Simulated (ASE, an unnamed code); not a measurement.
# Twisted Ti2CO2 MXene bilayer, 38.21° (70 atoms): cost and accuracy of settings, part 3 of 3

Aim: see how far forces, energy and gap of twisted Ti2CO2 MXene bilayer, 38.21° (70 atoms) move when the settings change, and what each change costs. A setting counts as converged where the r.m.s. difference of forces stays under 1 % of the r.m.s. force.

unnamed code; Kohn-Sham DFT, PBE+D3(BJ), PAW (set soft_2), plane waves.

The cell: 14 C, 28 Ti and 28 O. The main run has no spin polarisation.

So far. Step 6 (Functional LDA (no dispersion)): Forces differ from the reference by 249 meV/Å r.m.s., 125 % of their size; the gap by -0.065 eV. Step 7 (Isolated slab (cell lengthened by the program)): Forces differ from the reference by 0.25 meV/Å r.m.s., 0.12 % of their size; the energy by +0.32 meV/atom.

**9. What the reference run shows (continued)**

Valence density in the cb plane at fractional x = 0.021, with atoms of C and Ti and O within 0.2 Å of it. It is the smooth field of the valence electrons, not physical close to the nuclei.

Ten steps, logarithmic in the rise over the least value, from '0' (0.0 e/Å³) to '9' (9.6 e/Å³), each cell a mean:
```
23456542211000000158997321125898520000000000
22344443321100000147986321125787410000000000
32233367642100001235663222234554210000000000
32222489962100013555322222466432100000000000
42122489973100024776422223688631000000000000
32222378852100025787421223799731000000000000
33222334443210014665322223577632100000000000
65333222355421012343322233344332100000000000
87532222467531001122333443322332100000000000
87422222466531000112234444322222100000000000
65322223445320001222223444332221000000000000
32223334433210012343223344444311000000000000
22333344421100013554322233466421000000000000
22344433321100013555322222466532100000000000
33344332233210012444332222345432100000000000
66433222355421001223333343333332100000000000
87532222467531000111234555422221000000000000
87422223467531000011234565432110000000000000
55333222345420000111234565432111000000000000
33344432222210000112234454322222100000000000
23456542211000000124664333223454210000000000
23566642111000000147986322224787410000000000
```
Columns run along c (16.0 Å, from fractional 0.32 to 0.90 of the cell), rows up along b (8.0 Å). Atoms in or near the plane, at fractional coordinates: C at (0.37, 0.00), Ti at (0.41, 0.81), Ti at (0.58, 0.96), O at (0.71, 0.96).

Mean Löwdin charges: C -0.91, O -0.61, Ti +1.13 e (they miss 0.35 % of the electrons, so they add up to more than the cell's charge). Mean Bader charges: C -1.72, O -1.13, Ti +1.99 e. Just under the Fermi level the largest share is C p (50 % of the projected weight), just over it Ti d (76 % of the projected weight). The potential stands 5.59 eV above the Fermi level over the upper face and 5.60 eV under the lower one, a reading of the work function, with no dipole correction. The Fermi level falls in a spacing of 0.27 eV between levels, so it is uncertain by that much.

**10. Structure statistics**

These statistics describe the geometry on which the runs were made.

Normalised to the volume that the atoms fill. g(r), total and by pair (bins of 0.2 Å):

```tsv
r (Å)	total	O-O	O-Ti	O-C	Ti-Ti	Ti-C	C-C
1.90	2.63	0.00	8.20	0.00	0.00	0.00	0.00
2.10	1.88	0.00	0.19	0.00	0.00	11.35	0.00
2.30	0.38	0.00	0.00	0.00	0.00	2.36	0.00
2.50	0.00	0.00	0.00	0.00	0.00	0.00	0.00
2.70	0.10	0.00	0.00	0.60	0.00	0.00	0.00
2.90	1.36	0.44	0.00	7.60	0.35	0.00	0.35
3.10	3.31	7.11	0.00	0.00	10.07	0.00	13.90
3.30	0.05	0.29	0.00	0.00	0.00	0.00	0.00
3.50	0.51	0.19	1.49	0.00	0.00	0.00	0.00
3.70	1.41	0.28	1.90	0.00	0.00	4.69	0.00
3.90	0.11	0.25	0.20	0.00	0.00	0.00	0.00
4.10	0.71	0.14	0.23	3.82	0.00	0.00	0.00
4.30	0.36	0.21	0.21	0.00	1.63	0.00	0.00
4.50	0.09	0.19	0.15	0.00	0.08	0.00	0.00
4.70	2.54	1.68	6.20	0.00	0.03	1.74	0.00
4.90	0.72	0.10	0.15	0.00	0.20	3.92	0.00
5.10	0.92	0.21	0.16	5.06	0.18	0.00	0.00
5.30	1.49	2.54	0.18	0.34	4.86	0.00	4.75
5.50	0.16	0.10	0.18	0.39	0.13	0.00	0.00
5.70	0.29	1.24	0.08	0.19	0.22	0.00	0.00
5.90	0.15	0.09	0.20	0.34	0.11	0.00	0.00
6.10	0.89	1.95	0.14	0.32	1.92	0.23	3.56
6.30	1.23	0.56	3.25	0.22	0.14	0.29	0.00
6.50	0.92	1.30	0.29	0.33	0.11	3.43	0.00
6.70	0.73	0.15	0.34	3.23	0.24	0.24	0.00
6.90	0.50	0.11	0.62	0.13	1.43	0.23	0.00
7.10	0.93	0.11	1.84	0.32	0.12	1.57	0.00
7.30	0.40	0.22	0.19	1.46	0.17	0.20	0.12
```

Bonds by pair of elements; cutoffs follow the first minimum of g(r), held within bounds set by covalent radii, and pairs that aren't listed don't count as bonded:

```tsv
pair A-B	cutoff (Å)	bonds	mean length (Å)	spread (Å)	shortest (Å)	B about A	A about B
O-Ti	2.64	84	1.97	0.015	1.94	3	3
Ti-C	2.64	84	2.18	0.017	2.13	3	6
```

How many atoms have how many bonded neighbours:

```tsv
element	mean	3	6
C	6	0	14
O	3	28	0
Ti	6	0	28
```

Counting bonds as in the table, all C atoms have 6, all O atoms have 3 and all Ti atoms have 6 bonded neighbours.

A closer look about Ti62, which bears the longest force: 10 atoms, nearest first, numbered in the order of the input, with positions taken from that point.

```tsv
atom	x	y	z	distance (Å)	bonds	Löwdin charge (e)	Fx	Fy	Fz (eV/Å)
Ti62	0.00	0.00	0.00	0.00	6	1.14	0.539	0.264	-0.341
O44	-1.13	-1.31	0.90	1.95	3	-0.60	-0.102	-0.115	-0.004
O69	1.72	-0.33	0.90	1.97	3	-0.62	0.059	0.051	-0.121
O64	-0.55	1.67	0.90	1.97	3	-0.61	-0.160	-0.180	-0.083
C51	-1.69	0.34	-1.33	2.18	6	-0.91	-0.124	-0.091	0.217
C41	0.57	-1.67	-1.33	2.21	6	-0.91	0.152	0.293	0.059
C61	1.18	1.33	-1.33	2.22	6	-0.91	-0.176	-0.122	0.296
Ti52	-2.84	-0.99	-0.01	3.01	6	1.14	-0.276	-0.071	-0.277
Ti42	-0.58	-2.97	-0.01	3.03	6	1.13	0.345	0.119	-0.354
Ti37	-2.27	2.00	-0.03	3.03	6	1.13	0.065	0.113	-0.126
```

The column of bonds counts only the pairs O-Ti within 2.64 Å, Ti-C within 2.64 Å; other neighbours, such as metal atoms beside each other in a compound, aren't counted, and periodic images can show an atom twice.

**11. What came out**

| Property | Result |
| --- | --- |
| free energy per atom | -1278.3313 eV/atom |
| r.m.s. force component | 0.1991 eV/Å |
| gap (highest filled to lowest empty level) | 0.2705 eV |
| potential in mid-vacuum, over the Fermi level | 5.596 eV |
| wall time of the 6 DFT runs | 16 min |

**Reading.** Tightening the reference moves its forces by 0.12 % with cutting off the images along the normal, within the tolerance. No finished run tests a higher cutoff or a denser k-mesh on its own, so convergence there is open. Of the other numerical variants, Γ point alone (69 %) and cutoff 250 eV (154 %) lie over 1 %. Among the changes of functional, dispersion, potentials or spin set against this reference, functional RPBE+D3(BJ) moves the forces most, by 502 meV/Å r.m.s. (252 %).

In the run with isolated slab (cell lengthened by the program): the potential stands 5.59 eV above the Fermi level over the upper face and 5.61 eV under the lower one, a reading of the work function. The Fermi level falls in a spacing of 0.27 eV between levels, so it is uncertain by that much. In the reference run: filled and empty levels are parted by 0.271 eV on the run's k-points; the mesh holds the band edges only if they fold onto it, so the gap at this level can be narrower or closed, while semilocal functionals tend to narrow gaps against experiment. The potential stands 5.59 eV above the Fermi level over the upper face and 5.60 eV under the lower one, a reading of the work function, with no dipole correction. The Fermi level falls in a spacing of 0.27 eV between levels, so it is uncertain by that much. Counting bonds as in the table, all C atoms have 6, all O atoms have 3 and all Ti atoms have 6 bonded neighbours.

What to keep in mind: The geometry was built by rule, was displaced at random and isn't relaxed at this level: its force components are 0.20 eV/Å r.m.s.

Measured cost of this study's runs, whether or not they are used above (Ti2CO2, 70 atoms), on shared hosts:

| program | run | level | k-mesh | cutoff | hardware | runs | wall time |
| --- | --- | --- | --- | --- | --- | --- | --- |
| ASE | building the cell | – | – | – | 1 thread of Intel Xeon at 2.80GHz (Skylake/Cascade Lake) | 1 | 0.72 s |
| unnamed code | SCF and DOS | PBE+D3(BJ) | 2×2×1 | 420 eV | 4 threads of Arm Neoverse V1 | 2 | 4.2 to 6.1 min each |
| unnamed code | SCF and DOS | RPBE+D3(BJ) | 2×2×1 | 420 eV | 4 threads of Arm Neoverse V1 | 1 | 1.9 min |
| unnamed code | SCF and DOS (altered settings) | PBE+D3(BJ) | 2×2×1 | 250 eV | 4 threads of Arm Neoverse V1 | 1 | 64 s |
| unnamed code | SCF and DOS (altered settings) | PBE+D3(BJ) | 1×1×1 | 420 eV | 4 threads of Arm Neoverse V1 | 1 | 25 s |
| unnamed code | SCF and DOS | LDA | 2×2×1 | 420 eV | 4 threads of Arm Neoverse V1 | 1 | 2 min |

[Logs are printed without paths, hosts, clocks, repeated set-up lines and the standing remarks that a program may print on its own settings, such as how far it seeks lower states.]

[Hosts, paths, dates, database ids (printed as entryN), source tags and the programs' standing remarks are cut or masked in the printed files.]
